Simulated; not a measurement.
Entries from a set of simulations; values are calculated unless marked as measured.

```cif
data_rblipdc2
_symmetry_space_group_name_H-M 'P3m1'
_symmetry_Int_Tables_number 156
_cell_length_a 5.1190
_cell_length_b 5.1190
_cell_length_c 5.2841
_cell_angle_alpha 90.000
_cell_angle_beta 90.000
_cell_angle_gamma 120.000
_cell_volume 119.92
loop_
_atom_site_label
_atom_site_type_symbol
_atom_site_symmetry_multiplicity
_atom_site_Wyckoff_symbol
_atom_site_fract_x
_atom_site_fract_y
_atom_site_fract_z
_atom_site_occupancy
Rb1 Rb 1 b 0.33333 0.66667 0.35908 1
Li1 Li 1 c 0.66667 0.33333 0.84745 1
Pd1 Pd 1 a 0.00000 0.00000 0.92971 1
C1 C 1 a 0.00000 0.00000 0.31158 1
C2 C 1 a 0.00000 0.00000 0.55217 1
_calc_subject 'RbLiPdC2 (built on the sites of a database entry of Rb2PdC2): the cell at rest'
_calc_method 'DFT RPBE, scalar-relativistic, plane waves, PAW'
_calc_program 'unnamed code'
_calc_settings_of_one_run 'cutoff 420 eV, 6×6×4 k-mesh, fixed occupations'
_calc_cost '4 runs, 19 s in all on 8 threads of Intel Xeon Platinum 8488C (Sapphire Rapids), shared host (the runs of this entry)'
_calc_notes 'The structure was built from a prototype and need not be the compound’s stable phase. The starting cell was built on a prototype and not taken from a measurement, so the phase need not exist.'
_calc_space_group_after_relaxation_within_0p01_a 'P3m1'
_calc_lattice_constant_a '5.119 Å'
_calc_lattice_constant_b '5.119 Å'
_calc_lattice_constant_c '5.284 Å'
_calc_volume_per_atom '24.0 Å³'
_calc_gap_on_the_k_mesh '0.933 eV'
```

[Logs are printed without paths, hosts, clocks, repeated set-up lines and the standing remarks that a program may print on its own settings, such as how far it seeks lower states.]

[Hosts, paths, dates, database ids (printed as entryN), source tags and the programs' standing remarks are cut or masked in the printed files.]
